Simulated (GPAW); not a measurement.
# linear Fe chain, spacing 2.597 A: a ladder in all numerical settings together

Wanted: the cheapest choice of all numerical settings together that holds the magnetic results of linear Fe chain, spacing 2.597 A.

Program: GPAW 26.7.0. Level of theory: LDA; plane waves with GPAW's PAW setups, scalar-relativistic. Results are calculated unless marked as measured.

## (1) The starting structure

The cell holds 1 atom: 1 Fe. Cell: a = 12.000 Å, b = 12.000 Å, c = 2.597 Å, α = 90.0°, β = 90.0°, γ = 90.0°. model lattice. Vacuum lies along a and b. The structure's axis is c.

## (2) Rung 1 (280 eV, mesh 1×1×4), start ferro +

Several settings change at once from rung to rung, from a quick look to a careful run; the headings and inputs name them.

order1.py

```python
import json
import numpy as np
from ase import Atoms
from ase.parallel import paropen, parprint
from gpaw import GPAW

atoms = Atoms(['Fe'],
    cell=[[12.0, 0.0, 0.0],
         [0.0, 12.0, 0.0],
         [0.0, 0.0, 2.597]],
    scaled_positions=[[0.5, 0.5, 0.0]],
    pbc=True,
    magmoms=[2.8])
atoms.calc = GPAW(mode={'name': 'pw', 'ecut': 280},
    xc='LDA',
    kpts={'size': (1, 1, 4), 'gamma': True},
    occupations={'name': 'fermi-dirac', 'width': 0.2},
    convergence={'density': 1e-05, 'energy': 1e-05},
    maxiter=200,
    symmetry={'tolerance': 1e-4},
    txt='order1.txt')
e = atoms.get_potential_energy(force_consistent=True)
res = {'free_energy': e, 'energy_sigma0': atoms.get_potential_energy(), 'fermi_energy': atoms.calc.get_fermi_level()}
res['moments'] = atoms.get_magnetic_moments().tolist()
res['total'] = atoms.get_magnetic_moment()
parprint('site moments (muB):', np.round(res['moments'], 3))
parprint(f"total moment: {res['total']:.3f} muB")
parprint(f'free energy: {e:.6f} eV')
atoms.calc.write('order1.gpw')
with paropen('results.json', 'w') as f:
    json.dump(res, f)
```

The run is started by

```bash
$ OMP_NUM_THREADS=1 python3 order1.py > order1.log
```

Numbers of over 12 decimals in the logs are rounded to 6 here.

What it wrote:

```text
site moments (muB): [3.158]
total moment: 3.499 muB
free energy: -5.733566 eV

--- order1.txt ---
Input parameters:
  mode=PW(ecut=280),
  convergence={'density': 1e-05, 'energy': 1e-05},
  kpts=MonkhorstPack(size=(1, 1, 4), gamma=True),
  maxiter=200,
  occupations=Occupations(name='fermi-dirac', width=0.2),
  symmetry=Symmetry(tolerance=0.0001),
  xc=XC(name='LDA')

Diagonalizing LCAO Hamiltonian
Converting LCAO to pw mode
        .----------------------------.
       /|                            |
      / |                            |
     /  .----------------------------.
    /  /                            /
   /  /                            /
  /  /                            /
 *  /              Fe            /
 | /                            /
 |/                            /
 *----------------------------*

Atoms  # Å, Bohr magnetons
|   | symbol |        x |        y |        z |    initial magnetic moments |
|---|--------|----------|----------|----------|-----------------------------|
| 0 |     Fe | 6.000000 | 6.000000 | 0.000000 | ( 0.0000,  0.0000,  2.8000) |

Unit cell  # Å
| periodic |         x |         y |        z |   lengths |    angles |
|----------|-----------|-----------|----------|-----------|-----------|
|      yes | 12.000000 |  0.000000 | 0.000000 | 12.000000 | 90.000000 |
|      yes |  0.000000 | 12.000000 | 0.000000 | 12.000000 | 90.000000 |
|      yes |  0.000000 |  0.000000 | 2.597000 |  2.597000 | 90.000000 |

Number of symmetries: 16

BZ-sampling:
  Number of BZ points: 4
  Number of IBZ points: 3

  Monkhorst-Pack size: [1, 1, 4]
  Monkhorst-Pack shift: [0.0, 0.0, 0.125]

Plane wave coefficients: 4035
Cutoff: 280.0 eV

Spin-components: 2 (collinear spins)
Bands:           9
Projectors:      6
Spin-degeneracy: 1
Datatype:        complex128

Parallelization:
  kpt:    1
  domain: 1
  band:   1

Density:
  Valence electrons: 8.0
  Components: 2
  Grid points: [48 48 12]
  Charge: 0.0  # |e|

Potential:
  Grid points: [48 48 12]

[... setups left out ...]
Reference energy: -34557.939371  # eV

eigensolver:
  PPCG
  Converge bands: occupied
  niter=2

density mixing:
  MSR1-Mixer
  Pratt-step length: 0.05
  Maximum mixing coefficient: 0.75
  Old densities: 10
  SVD Regularization: 0.005
  Good broyden scale: 1.0
  Trust region scale: 1.0
  Backstep threshold: 4.0
  History deletion threshold: 6.0
  Fourier metric: weight=20.0, sigma=0.015

occupation numbers:
  Fermi-Dirac:
    width: 0.2000  # eV

poisson solver:
  ecut: 2240.0  # eV

xc functional:
  name: None

convergence criteria:
- Maximum integral of absolute [dens]ity change: 1e-05 electrons / valence electron
- Maximum [total energy] change in last 3 cyles: 1e-05 eV / valence electron
- Maximum integral of absolute [eigenst]ate change: 4e-08 eV^2 / valence electron
maximum number of iterations: 200

SCF iterations
|iter     |      energy | eigst |  dens |  magmom |
|---------|-------------|-------|-------|---------|
|iter:   1|       0s |   -6.020480 | -0.11 |       |  +2.8044|
|iter:   2|       0s |   -5.726589 | -1.26 | -0.57 |  +2.8238|
|iter:   3|       0s |   -5.485281 | -0.99 | -0.64 |  +3.0235|
|iter:   4|       0s |   -5.502310 | -1.37 | -0.89 |  +3.2777|
|iter:   5|       1s |   -5.519218 | -2.40 | -1.29 |  +3.4154|
|iter:   6|       1s |   -5.523587 | -2.58 | -1.63 |  +3.5142|
|iter:   7|       1s |   -5.523764 | -3.79 | -2.42 |  +3.5045|
|iter:   8|       1s |   -5.523791 | -4.29 | -2.73 |  +3.4993|
|iter:   9|       1s |   -5.523776c| -4.70 | -3.10 |  +3.4987|
|iter:  10|       2s |   -5.523756c| -5.39 | -3.53 |  +3.4991|
|iter:  11|       2s |   -5.523755c| -5.81 | -4.10 |  +3.4993|
|iter:  12|       2s |   -5.523751c| -6.11 | -4.39 |  +3.4993|
|iter:  13|       2s |   -5.523749c| -6.70 | -4.85 |  +3.4993|
|iter:  14|       2s |   -5.523749c| -6.95 | -5.13c|  +3.4993|
|iter:  15|       2s |   -5.523749c| -7.20 | -5.48c|  +3.4993|
|iter:  16|       3s |   -5.523749c| -7.54c| -5.67c|  +3.4993|

Converged in 16 steps
Energy contributions relative to reference atoms: (reference = -34557.939371)

Energy contributions:
  Kinetic:          15.178288
  Coulomb:         -13.180749
  Zero:              0.229140
  External:          0.000000
  Xc:               -7.540612
  Entropy:          -0.419633
  Spinorbit:         0.000000
  ----------------------------
  Free energy:      -5.733566
  Extrapolated:     -5.523749

dipole moment: (-0.000060, -0.000060, -6.323642)  # |e|*Ang

Total magnetic moment: (0.000000, 0.000000, 3.499313)

Local magnetic moments
|        x |        y |        z |
|----------|----------|----------|
| 0.000000 | 0.000000 | 3.157952 |  # Fe   0

Fermi level: -3.887
Eigenvalues  # (at kpt = [0.000, 0.000, 0.000])
| band index |      eig [eV] | occ [0-1] |      eig [eV] | occ [0-1] |
|------------|---------------|-----------|---------------|-----------|
|          0 |        -7.885 |     1.000 |        -6.582 |     1.000 |
|          1 |        -6.770 |     1.000 |        -4.129 |     0.771 |
|          2 |        -6.770 |     1.000 |        -3.790 |     0.381 |
|          3 |        -6.177 |     1.000 |        -3.789 |     0.380 |
|          4 |        -5.643 |     1.000 |        -2.665 |     0.002 |
|          5 |        -5.643 |     1.000 |        -2.665 |     0.002 |
|          6 |        -2.249 |     0.000 |        -1.856 |     0.000 |
|          7 |        -2.249 |     0.000 |        -1.856 |     0.000 |
|          8 |         0.131 |     0.000 |         0.198 |     0.000 |

No gap
No difference between direct/indirect transitions
```

Elapsed: 5.4 s, on 1 MPI rank of Intel Xeon 6975P-C (Granite Rapids), shared host; peak memory 0.18 GiB.

This step gave:

```yaml
magnetization: 3.499 μB
final_state: ferromagnetic
largest_moment: 3.158 μB
```

After 16 cycles the largest moment stands at 3.16 μB.

## (3) Rung 1 (280 eV, mesh 1×1×2), start antiferro q=(0,0,1/2) +-

The second start gives the energy difference between the two end states, the quantity that is followed up the ladder. Its q is in fractions of the reciprocal vectors of the first run's cell.

order2.py is the script of step 2 with these lines changed:

```diff
@@ -6,12 +6,13 @@
 
-atoms = Atoms(['Fe'],
+atoms = Atoms(['Fe', 'Fe'],
     cell=[[12.0, 0.0, 0.0],
          [0.0, 12.0, 0.0],
-         [0.0, 0.0, 2.597]],
-    scaled_positions=[[0.5, 0.5, 0.0]],
+         [0.0, 0.0, 5.194]],
+    scaled_positions=[[0.5, 0.5, 0.0],
+         [0.5, 0.5, 0.5]],
     pbc=True,
-    magmoms=[2.8])
+    magmoms=[2.8, -2.8])
 atoms.calc = GPAW(mode={'name': 'pw', 'ecut': 280},
     xc='LDA',
-    kpts={'size': (1, 1, 4), 'gamma': True},
+    kpts={'size': (1, 1, 2), 'gamma': True},
     occupations={'name': 'fermi-dirac', 'width': 0.2},
@@ -20,3 +21,3 @@
     symmetry={'tolerance': 1e-4},
-    txt='order1.txt')
+    txt='order2.txt')
 e = atoms.get_potential_energy(force_consistent=True)
@@ -28,3 +29,3 @@
 parprint(f'free energy: {e:.6f} eV')
-atoms.calc.write('order1.gpw')
+atoms.calc.write('order2.gpw')
 with paropen('results.json', 'w') as f:
```

The run is started by

```bash
$ OMP_NUM_THREADS=1 python3 order2.py > order2.log
```

What it wrote:

```text
site moments (muB): [ 3.043 -3.042]
total moment: 0.000 muB
free energy: -11.248050 eV

--- order2.txt ---
Input parameters:
  mode=PW(ecut=280),
  convergence={'density': 1e-05, 'energy': 1e-05},
  kpts=MonkhorstPack(size=(1, 1, 2), gamma=True),
  maxiter=200,
  occupations=Occupations(name='fermi-dirac', width=0.2),
  symmetry=Symmetry(tolerance=0.0001),
  xc=XC(name='LDA')

Diagonalizing LCAO Hamiltonian
Converting LCAO to pw mode
        .----------------------------.
       /|                            |
      / |                            |
     /  |                            |
    /   |                            |
   /    |                            |
  /     .----------------------------.
 *     /           Fe               /
 |    /                            /
 |   /                            /
 |  /              Fe            /
 | /                            /
 |/                            /
 *----------------------------*

Atoms  # Å, Bohr magnetons
|   | symbol |        x |        y |        z |    initial magnetic moments |
|---|--------|----------|----------|----------|-----------------------------|
| 0 |     Fe | 6.000000 | 6.000000 | 0.000000 | ( 0.0000,  0.0000,  2.8000) |
| 1 |     Fe | 6.000000 | 6.000000 | 2.597000 | ( 0.0000,  0.0000, -2.8000) |

Number of symmetries: 16

BZ-sampling:
  Number of BZ points: 2
  Number of IBZ points: 2

  Monkhorst-Pack size: [1, 1, 2]
  Monkhorst-Pack shift: [0.0, 0.0, 0.25]

Plane wave coefficients: 8014
Cutoff: 280.0 eV

Spin-components: 2 (collinear spins)
Bands:           14
Projectors:      12
Spin-degeneracy: 1
Datatype:        complex128

[...]
|iter:  13|       5s |  -10.699612c| -6.14 | -3.84 |  +0.0000|
|iter:  14|       6s |  -10.699623c| -6.48 | -4.07 |  +0.0000|
|iter:  15|       6s |  -10.699624c| -6.89 | -4.96 |  +0.0000|
|iter:  16|       6s |  -10.699625c| -7.25 | -4.93 |  +0.0000|
|iter:  17|       7s |  -10.699626c| -7.54c| -5.32c|  +0.0000|

Converged in 17 steps
Energy contributions relative to reference atoms: (reference = -69115.878741)

Energy contributions:
  Kinetic:          29.632572
  Coulomb:         -25.686186
  Zero:              0.455957
  External:          0.000000
  Xc:              -14.553546
  Entropy:          -1.096847
  Spinorbit:         0.000000
  ----------------------------
  Free energy:     -11.248050
  Extrapolated:    -10.699626

dipole moment: (-0.000120, -0.000120, -12.655103)  # |e|*Ang

Total magnetic moment: (0.000000, 0.000000, 0.000010)

Local magnetic moments
|        x |        y |         z |
|----------|----------|-----------|
| 0.000000 | 0.000000 |  3.042518 |  # Fe   0
| 0.000000 | 0.000000 | -3.042495 |  # Fe   1

Fermi level: -3.824
Eigenvalues  # (at kpt = [0.000, 0.000, 0.000])
| band index |      eig [eV] | occ [0-1] |      eig [eV] | occ [0-1] |
|------------|---------------|-----------|---------------|-----------|
|          0 |        -7.387 |     1.000 |        -7.387 |     1.000 |
|          1 |        -6.533 |     1.000 |        -6.533 |     1.000 |
|          2 |        -6.533 |     1.000 |        -6.533 |     1.000 |
|          3 |        -6.498 |     1.000 |        -6.498 |     1.000 |
|          4 |        -6.498 |     1.000 |        -6.498 |     1.000 |
[...]
|         10 |        -3.483 |     0.154 |        -3.483 |     0.154 |
|         11 |        -2.049 |     0.000 |        -2.049 |     0.000 |
|         12 |        -2.049 |     0.000 |        -2.049 |     0.000 |
|         13 |        -1.359 |     0.000 |        -1.359 |     0.000 |

No gap
No difference between direct/indirect transitions
```

Wall time 10 s (1 MPI rank); peak memory 0.24 GiB.

Read from the output:

```yaml
magnetization: 0 μB
final_state: antiferromagnetic
largest_moment: 3.043 μB
```

This start lies +109.5 meV a seeded atom from the first; its largest moment is 3.04 μB.

## (4) Rung 2 (380 eV, mesh 1×1×6), start ferro +

order1.py is the script of step 2 with these lines changed:

```diff
@@ -13,6 +13,6 @@
     magmoms=[2.8])
-atoms.calc = GPAW(mode={'name': 'pw', 'ecut': 280},
+atoms.calc = GPAW(mode={'name': 'pw', 'ecut': 380},
     xc='LDA',
-    kpts={'size': (1, 1, 4), 'gamma': True},
-    occupations={'name': 'fermi-dirac', 'width': 0.2},
+    kpts={'size': (1, 1, 6), 'gamma': True},
+    occupations={'name': 'fermi-dirac', 'width': 0.15},
     convergence={'density': 1e-05, 'energy': 1e-05},
```

The run is started by

```bash
$ OMP_NUM_THREADS=1 python3 order1.py > order1.log
```

What it wrote:

```text
site moments (muB): [3.142]
total moment: 3.658 muB
free energy: -5.636144 eV

--- order1.txt ---
Input parameters:
  mode=PW(ecut=380),
  convergence={'density': 1e-05, 'energy': 1e-05},
  kpts=MonkhorstPack(size=(1, 1, 6), gamma=True),
  maxiter=200,
  occupations=Occupations(name='fermi-dirac', width=0.15),
  symmetry=Symmetry(tolerance=0.0001),
  xc=XC(name='LDA')

Diagonalizing LCAO Hamiltonian
[...]
|          3 |        -6.085 |     1.000 |        -3.647 |     0.430 |
|          4 |        -5.419 |     1.000 |        -2.519 |     0.000 |
|          5 |        -5.419 |     1.000 |        -2.519 |     0.000 |
|          6 |        -2.289 |     0.000 |        -1.766 |     0.000 |
|          7 |        -2.289 |     0.000 |        -1.766 |     0.000 |
|          8 |         0.116 |     0.000 |         0.195 |     0.000 |

No gap
No difference between direct/indirect transitions


[key lines of the parts left out:]
Free energy:      -5.636144
Converged in 21 steps
dipole moment: (-0.000060, -0.000060, -6.306321)  # |e|*Ang
Fermi level: -3.689
```

The job ended after 9.1 s (1 MPI rank; peak memory 0.21 GiB).

Numbers from this step:

```yaml
magnetization: 3.658 μB
final_state: ferromagnetic
largest_moment: 3.142 μB
```

The largest moment moves by -0.02 μB from rung 1, at 1.7 times its CPU time.

## (5) Rung 2 (380 eV, mesh 1×1×3), start antiferro q=(0,0,1/2) +-

order2.py is the script of step 3 with these lines changed:

```diff
@@ -14,6 +14,6 @@
     magmoms=[2.8, -2.8])
-atoms.calc = GPAW(mode={'name': 'pw', 'ecut': 280},
+atoms.calc = GPAW(mode={'name': 'pw', 'ecut': 380},
     xc='LDA',
-    kpts={'size': (1, 1, 2), 'gamma': True},
-    occupations={'name': 'fermi-dirac', 'width': 0.2},
+    kpts={'size': (1, 1, 3), 'gamma': True},
+    occupations={'name': 'fermi-dirac', 'width': 0.15},
     convergence={'density': 1e-05, 'energy': 1e-05},
```

The run is started by

```bash
$ OMP_NUM_THREADS=1 python3 order2.py > order2.log
```

What it wrote:

```text
site moments (muB): [ 3.059 -3.059]
total moment: 0.000 muB
free energy: -10.732897 eV

--- order2.txt ---
Input parameters:
  mode=PW(ecut=380),
  convergence={'density': 1e-05, 'energy': 1e-05},
  kpts=MonkhorstPack(size=(1, 1, 3), gamma=True),
  maxiter=200,
  occupations=Occupations(name='fermi-dirac', width=0.15),
  symmetry=Symmetry(tolerance=0.0001),
  xc=XC(name='LDA')

Diagonalizing LCAO Hamiltonian
[...]
|          3 |        -6.425 |     1.000 |        -6.425 |     1.000 |
|          4 |        -6.425 |     1.000 |        -6.425 |     1.000 |
[...]
|         10 |        -3.440 |     0.114 |        -3.440 |     0.114 |
|         11 |        -2.041 |     0.000 |        -2.041 |     0.000 |
|         12 |        -2.041 |     0.000 |        -2.041 |     0.000 |
|         13 |        -1.326 |     0.000 |        -1.326 |     0.000 |

No gap
No difference between direct/indirect transitions


[key lines of the parts left out:]
Free energy:     -10.732897
Converged in 21 steps
dipole moment: (-0.000120, -0.000120, -12.647467)  # |e|*Ang
Fermi level: -3.747
```

The job ended after 16 s (1 MPI rank; peak memory 0.3 GiB).

Numbers from this step:

```
magnetization  : 0 μB
final state    : antiferromagnetic
largest moment : 3.059 μB
```

This start lies +269.7 meV a seeded atom from the first, a change of +160.2 meV since rung 1; its largest moment is 3.06 μB.

## (6) Rung 3 (500 eV, mesh 1×1×10), start ferro +

order1.py is the script of step 4 with these lines changed:

```diff
@@ -13,6 +13,6 @@
     magmoms=[2.8])
-atoms.calc = GPAW(mode={'name': 'pw', 'ecut': 380},
+atoms.calc = GPAW(mode={'name': 'pw', 'ecut': 500},
     xc='LDA',
-    kpts={'size': (1, 1, 6), 'gamma': True},
-    occupations={'name': 'fermi-dirac', 'width': 0.15},
+    kpts={'size': (1, 1, 10), 'gamma': True},
+    occupations={'name': 'fermi-dirac', 'width': 0.1},
     convergence={'density': 1e-05, 'energy': 1e-05},
```

The run is started by

```bash
$ OMP_NUM_THREADS=1 python3 order1.py > order1.log
```

What it wrote:

```text
site moments (muB): [3.109]
total moment: 3.400 muB
free energy: -5.740230 eV

--- order1.txt ---
Input parameters:
  mode=PW(ecut=500),
  convergence={'density': 1e-05, 'energy': 1e-05},
  kpts=MonkhorstPack(size=(1, 1, 10), gamma=True),
  maxiter=200,
  occupations=Occupations(name='fermi-dirac', width=0.1),
  symmetry=Symmetry(tolerance=0.0001),
  xc=XC(name='LDA')

Diagonalizing LCAO Hamiltonian
[...]
|          3 |        -6.060 |     1.000 |        -3.746 |     0.472 |
|          4 |        -5.447 |     1.000 |        -2.592 |     0.000 |
|          5 |        -5.447 |     1.000 |        -2.592 |     0.000 |
|          6 |        -2.221 |     0.000 |        -1.866 |     0.000 |
|          7 |        -2.221 |     0.000 |        -1.866 |     0.000 |
|          8 |         0.123 |     0.000 |         0.185 |     0.000 |

No gap
No difference between direct/indirect transitions


[key lines of the parts left out:]
Free energy:      -5.740230
Converged in 17 steps
dipole moment: (-0.000060, -0.000060, -6.307759)  # |e|*Ang
Fermi level: -3.757
```

Elapsed: 15 s, on 1 MPI rank; peak memory 0.27 GiB.

Numbers from this step:

- magnetization: 3.400 μB
- final state: ferromagnetic
- largest moment: 3.109 μB

The largest moment moves by -0.03 μB from rung 2, at 1.6 times its CPU time.

## (7) Rung 3 (500 eV, mesh 1×1×5), start antiferro q=(0,0,1/2) +-

order2.py is the script of step 5 with these lines changed:

```diff
@@ -14,6 +14,6 @@
     magmoms=[2.8, -2.8])
-atoms.calc = GPAW(mode={'name': 'pw', 'ecut': 380},
+atoms.calc = GPAW(mode={'name': 'pw', 'ecut': 500},
     xc='LDA',
-    kpts={'size': (1, 1, 3), 'gamma': True},
-    occupations={'name': 'fermi-dirac', 'width': 0.15},
+    kpts={'size': (1, 1, 5), 'gamma': True},
+    occupations={'name': 'fermi-dirac', 'width': 0.1},
     convergence={'density': 1e-05, 'energy': 1e-05},
```

The run is started by

```bash
$ OMP_NUM_THREADS=1 python3 order2.py > order2.log
```

What it wrote:

```text
site moments (muB): [ 2.991 -2.991]
total moment: -0.000 muB
free energy: -10.958140 eV

--- order2.txt ---
Input parameters:
  mode=PW(ecut=500),
  convergence={'density': 1e-05, 'energy': 1e-05},
  kpts=MonkhorstPack(size=(1, 1, 5), gamma=True),
  maxiter=200,
  occupations=Occupations(name='fermi-dirac', width=0.1),
  symmetry=Symmetry(tolerance=0.0001),
  xc=XC(name='LDA')

Diagonalizing LCAO Hamiltonian
[...]
|          3 |        -6.213 |     1.000 |        -6.213 |     1.000 |
|          4 |        -6.213 |     1.000 |        -6.213 |     1.000 |
[...]
|         10 |        -3.305 |     0.050 |        -3.305 |     0.050 |
|         11 |        -2.022 |     0.000 |        -2.022 |     0.000 |
|         12 |        -2.022 |     0.000 |        -2.022 |     0.000 |
|         13 |        -1.288 |     0.000 |        -1.288 |     0.000 |

No gap
No difference between direct/indirect transitions


[key lines of the parts left out:]
Free energy:     -10.958140
Converged in 24 steps
dipole moment: (-0.000120, -0.000120, -12.613982)  # |e|*Ang
Fermi level: -3.601
```

Run time: 37 s. Hardware: 1 MPI rank; peak memory 0.41 GiB.

Numbers from this step:

```yaml
magnetization: 0 μB
final_state: antiferromagnetic
largest_moment: 2.991 μB
```

This start lies +261.2 meV a seeded atom from the first, a change of -8.5 meV since rung 2; its largest moment is 2.99 μB.

(Part 1 of 2 ends here.)

[Logs and program files are shortened in this print: banners, set-up blocks, solver, clock and traceback lines can be left out without a mark of their own.]

[Logs are printed without paths, hosts, clocks, repeated set-up lines and the standing remarks that a program may print on its own settings, such as how far it seeks lower states.]

[Hosts, paths, dates, database ids (printed as entryN), source tags and the programs' standing remarks are cut or masked in the printed files.]

[Where a cell is said to come from a database of computed structures, the database is the Materials Project.]
